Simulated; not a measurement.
# Lattice dynamics of (BP)1(SiC)3 [001] superlattice, started as zinc blende, part 2 of 2

Wanted: phonon frequencies of (BP)1(SiC)3 [001] superlattice, started as zinc blende and what follows from them.

DFT LDA, scalar-relativistic, plane waves, PAW.

So far. Step 4 (Relaxing to small forces for the phonons): The largest force component left is 0.49 meV/Å and the pressure is 0.000 GPa, within the tolerances set. The cell now holds 10.58 Å³/atom. The relaxed cell has a, b, c = 3.082, 3.102, 8.855 Å (conventional setting).

The structure was built from a prototype and need not be the compound's stable phase.

**5. Zone-centre response**

The zone centre is the only wavevector solved here; it holds the modes that light can see, as far as symmetry allows. No field response is asked, since the mesh shows no gap.

The input, input.yaml:

```yaml
crystal:
  lattice:
    - [2.1931105355, 2.1931105355, 0.0]
    - [-2.1794133607, 2.1794133607, 0.0]
    - [0.0, 0.0, 8.8552902596]
  atoms:
    - { symbol: B, position: [0.0, 0.0, -0.0332789719] }
    - { symbol: C, position: [0.0, 0.5, 0.3886935258] }
    - { symbol: C, position: [0.5, 0.0, 0.6306175022] }
    - { symbol: C, position: [0.0, 0.5, 0.8742054964] }
    - { symbol: P, position: [0.5, 0.0, 0.0991466528] }
    - { symbol: Si, position: [0.5, 0.5, 0.2712439564] }
    - { symbol: Si, position: [0.0, 0.0, 0.5139130075] }
    - { symbol: Si, position: [0.5, 0.5, 0.7554588307] }
kpoints:
  mp_grid: { grid: [12, 12, 4] }
hamiltonian:
  xc: lda
scf:
  occupations: { method: methfessel_paxton, width: 0.2 }
output:
  eigenvalues: true
phonons:
  method: dfpt
```

The run is started by

```
$ dft run input.yaml --threads 8 --pin off --max-ram 14336MiB --backend cpu --events-out ev --progress --plain --runs-dir out
```

Numbers of over 12 decimals in the logs are rounded to 6 here.

The program printed:

```text
zone centre: on kpoints.mp_grid the ground state, and the responses unless they are solved on pairs of k-points, stand on 222 of the mesh's 576 k-points, reduced under 2 symmetry operations, with k and −k counted as one. Each operation leaves every solved displacement unchanged or reverses it
[...]
Crystal: 8 atoms, lattice volume = 84.651 Å³
Basis set: ecut = 420 eV, 1661 PW (Γ), exchange–correlation on 48×48×120 points (8 copies of the dense FFT grid, shifted against one another)
Bands: 24, of which v1, the nominal top of the filled ones, is band 16 counted from 1 (15 counted from 0)
Symmetry: 4 space group operations
k-points: 222 of 576 (irreducible under 2 space group operations, time reversal used)
[...]
SCF iter   1: F=—  HF=-3431.693814 eV  |F-HF|=—  |Δ(HF+E_count)|=         —  Δρ=7.92e-3  dr2=1.23e-1  ethr=1.77e-3  ⟨swp⟩=6.8  Hψ=31417  notcnv=0
[...]
SCF iter  10: F=-3431.665084 eV  HF=-3431.665084 eV  |F-HF|=2.27e-12  |Δ(HF+E_count)|=  8.64e-12  S|Δr|=    0.00e0  Δρ=7.47e-8  dr2=5.72e-12  ethr=1.00e-12  ⟨swp⟩=12.8  Hψ=31498  notcnv=0
SCF 1 converged in 10 iterations: F = -3431.665084 eV  dr2 = 5.72e-12
[...]
DFPT response loops at Γ: preconditioner auto → Kerker (q_TF=auto, 2.320 Å⁻¹) (partly filled bands, converged f_vac=0.000); β = 1.00, the filter's whole step (`scf.mixing.beta` (0.50) is not read by the response loops under this deck's `scf.mixing.preconditioner`; to damp them name `kerker` or `kerker_dos`, under which they read `scf.mixing.beta`, and type it under 1.00, their step now; both keys bind the ground state too); Broyden in place of MSR1
SCF converged after 10 iterations
[...]
Free energy (F): -3431.665084 eV
[...]
Internal energy: -3431.666757 eV  (E = F + TS)
E sigma→0 (E₀):  -3431.665502 eV
Entropy (-TS):   0.001673 eV (0.209 meV/atom)
Fermi energy:    10.118376 eV
[...]
--- Band table (eV; the first three rows and the last of 222) ---
  k-point 0: bands = [... 12 lower, 7.7796, 9.6946, 9.9161, 10.0800, 10.6100, 12.0613, 12.9262, 12.9992, ... 4 higher]
  k-point 1: bands = [... 12 lower, 7.9945, 9.3977, 9.7750, 9.9293, 10.6838, 11.9283, 12.6884, 13.4990, ... 4 higher]
  k-point 2: bands = [... 12 lower, 8.2026, 8.9774, 9.6209, 9.7597, 10.7845, 11.7454, 12.7354, 13.5264, ... 4 higher]
  k-point 221: bands = [... 12 lower, 5.1173, 5.2882, 5.4566, 5.7918, 11.0900, 12.0673, 12.6174, 12.8290, ... 4 higher]
--- Phonons (Γ-DFPT): 16 representative perturbations + reference, on 222 of 576 k-points (Σ response iterations 48) ---
  k mesh reduced under 2 symmetry operations, with k and −k counted as one. Each operation leaves every solved displacement unchanged or reverses it
  ASR residual: 5.698e-5 → 0.000e0 eV/Å²; symmetrization residual: 6.838e-7 eV/Å²
  ASR residual per site (eV/Å²): 2.38e-5 5.70e-5 1.10e-5 6.76e-6 3.53e-5 1.06e-5 2.59e-6 1.38e-5
  Γ frequencies (cm⁻¹): 0.00 0.00 0.00 207.68 221.04 255.87 278.58 332.57 371.28 381.42 408.64 537.87 623.62 671.84 684.94 717.93 724.16 739.32 799.29 803.81 816.79 851.85 856.97 891.68
  non-analytic LO–TO correction: not included (Born effective charges unavailable; polar crystals: no LO–TO splitting at Γ)
```

Elapsed: 59 s, on 8 threads of Intel Xeon Platinum 8488C (Sapphire Rapids), shared host; peak memory 1.9 GiB.

Reading the cycles: dr2 is the Hartree energy of the density residual (eV), the measure of convergence; HF is the Harris–Foulkes estimate of the energy, which meets the free energy F at convergence.

This step gave:

| Property | Result |
| --- | --- |
| sum-rule residual before enforcement | 5.70e-5 eV/Å² |
| point group | mm2 |
| highest optical mode at the zone centre (no LO-TO term) | 891.7 cm⁻¹ |
| lowest optical zone-centre mode | 207.7 cm⁻¹ |

Patterns of degenerate modes are one choice out of their space. The modes at Γ (shares of kinetic energy by element, %):

```csv
mode,frequency (cm⁻¹),symmetry,B %,C %,P %,Si %
1,0.0,acoustic,7,22,19,52
2,0.0,acoustic,7,22,19,52
3,0.0,acoustic,7,22,19,52
4,207.7,B1,1,10,34,55
5,221.0,B2,14,12,41,33
6,255.9,B2,1,18,15,66
7,278.6,B1,11,26,2,61
8,332.6,B2,0,19,4,77
9,371.3,A1,0,13,31,56
10,381.4,B1,40,28,0,33
11,408.6,A1,13,28,7,52
12,537.9,B1,1,3,44,51
13,623.6,A1,0,3,28,69
14,671.8,B1,37,60,0,3
15,684.9,A1,39,27,14,20
16,717.9,B1,3,73,1,23
17,724.2,B2,48,22,16,14
18,739.3,B1,0,77,0,23
19,799.3,A1,14,66,1,20
20,803.8,B2,2,78,1,19
21,816.8,B2,3,74,0,23
22,851.9,B2,25,55,4,16
23,857.0,A1,5,76,1,18
24,891.7,A1,21,65,0,13
```

Displacements in mode 4 (207.7 cm⁻¹), the largest set to 1:
```
B1   0.25 -0.25  0.00
C2   0.36 -0.36  0.00
C3   0.71 -0.71  0.00
C4   0.38 -0.38  0.00
P5  -1.00  1.00  0.00
Si6 -0.94  0.94  0.00
Si7  0.56 -0.56  0.00
Si8  0.77 -0.77  0.00
```

Displacements in mode 13 (623.6 cm⁻¹), the largest set to 1:
```
B1   0.00  0.00 -0.17
C2   0.00  0.00  0.25
C3   0.00  0.00 -0.28
C4   0.00  0.00  0.15
P5   0.00  0.00 -0.79
Si6  0.00  0.00  1.00
Si7  0.00  0.00 -0.64
Si8  0.00  0.00  0.52
```

Before it was imposed, the acoustic sum rule was missed by 5.7e-5 eV/Å². Small misses are needed for a sound result but don't prove that mesh and cutoff are converged. The lowest optical mode is real, 208 cm⁻¹.

**6. Another isotope, element B, natural mass 10.81 amu**

An isotope changes the mass and not the force constants, so no new electronic calculation is needed; the shifts show which modes move this element.

The same force constants with the mass of B changed from 10.810 to 10.013 u (phonopy, no LO-TO term). Both lists are sorted by frequency; levels can cross, so a row need not hold one and the same mode. Modes under 3 cm⁻¹ are left out. Isotope shifts, by row:

```csv
q,rank,natural mass (cm⁻¹),changed mass (cm⁻¹)
0 0 0,4,207.7,207.7
0 0 0,5,221,222.2
0 0 0,6,255.9,256
0 0 0,7,278.6,279.7
0 0 0,8,332.6,332.6
0 0 0,9,371.3,371.3
0 0 0,10,381.4,387.2
0 0 0,11,408.6,410.6
0 0 0,12,537.9,538.1
0 0 0,13,623.6,623.7
0 0 0,14,671.8,681.6
0 0 0,15,684.9,694.7
0 0 0,16,717.9,719.1
0 0 0,17,724.2,736.6
0 0 0,18,739.3,739.4
0 0 0,19,799.3,803.5
0 0 0,20,803.8,804.5
0 0 0,21,816.8,817.7
0 0 0,22,851.9,858.5
0 0 0,23,857,861.4
0 0 0,24,891.7,900.4
```

A mode of this element alone would shift by +3.90 %. The highest zone-centre frequency without the field goes from 891.7 to 900.4 cm⁻¹ (+1.0 %). The product of the frequency ratios over all optical modes at Γ is 1.114; the product rule, (m/m′)^(3k/2) (M′/M)^(3/2) with k = 1 such atoms and M the mass of the cell, gives 1.113.

**7. Another isotope, element C, natural mass 12.011 amu**

The same for C, from 12.01 to 13.00 u.

A mode of this element alone would shift by -3.89 %. The highest zone-centre frequency without the field goes from 891.7 to 869.6 cm⁻¹ (-2.5 %). The product of the frequency ratios over all optical modes at Γ is 0.719; the product rule, (m/m′)^(3k/2) (M′/M)^(3/2) with k = 3 such atoms and M the mass of the cell, gives 0.719.

**8. Another isotope, element Si, natural mass 28.085 amu**

The same for Si, from 28.09 to 29.97 u.

The same force constants with the mass of Si changed from 28.085 to 29.974 u (phonopy, no LO-TO term). Both lists are sorted by frequency; levels can cross, so a row need not hold one and the same mode. Modes under 3 cm⁻¹ are left out. Isotope shifts, by row:

```csv
q,rank,natural mass (cm⁻¹),changed mass (cm⁻¹)
0 0 0,4,207.7,203.9
0 0 0,5,221,218.6
0 0 0,6,255.9,250.5
0 0 0,7,278.6,273
0 0 0,8,332.6,324.3
0 0 0,9,371.3,364.4
0 0 0,10,381.4,377.5
0 0 0,11,408.6,401.7
0 0 0,12,537.9,529.2
0 0 0,13,623.6,609.7
0 0 0,14,671.8,671.2
0 0 0,15,684.9,680.9
0 0 0,16,717.9,712.8
0 0 0,17,724.2,720.9
0 0 0,18,739.3,734
0 0 0,19,799.3,794.2
0 0 0,20,803.8,798.9
0 0 0,21,816.8,810.8
0 0 0,22,851.9,847.6
0 0 0,23,857,852.2
0 0 0,24,891.7,888.2
```

A mode of this element alone would shift by -3.20 %. The highest zone-centre frequency without the field goes from 891.7 to 888.2 cm⁻¹ (-0.4 %). The product of the frequency ratios over all optical modes at Γ is 0.786; the product rule, (m/m′)^(3k/2) (M′/M)^(3/2) with k = 3 such atoms and M the mass of the cell, gives 0.786.

**9. Outcome**

| Property | Result |
| --- | --- |
| space group after relaxation (within 0.01 Å) | Pmm2 |
| volume per atom | 10.6 Å³ |
| electronic character | no gap on this mesh |
| highest optical mode at the zone centre (no LO-TO term) | 892 cm⁻¹ |
| lowest optical zone-centre mode | 208 cm⁻¹ |
| imaginary modes at Γ (the only wavevector solved) | none |

What this shows: The structure is stable against zone-centre distortions, since no mode there is imaginary; runs at other wavevectors are not part of this account. The optical modes at Γ span 208 to 892 cm⁻¹. The dispersion is not part of this account. The highest mode in this list at Γ, 891.7 cm⁻¹, has its largest share on C (65 % of the kinetic energy). With no gap, or one that is small against the smearing, the frequencies hang on the k mesh and the smearing, most of all near Kohn anomalies. The starting cell was built on a prototype and not taken from a measurement, so the phase need not exist. These are harmonic frequencies at zero temperature: anharmonic shifts, linewidths and thermal expansion are left out.

[Logs are printed without paths, hosts, clocks, repeated set-up lines and the standing remarks that a program may print on its own settings, such as how far it seeks lower states.]

[Hosts, paths, dates, database ids (printed as entryN), source tags and the programs' standing remarks are cut or masked in the printed files.]
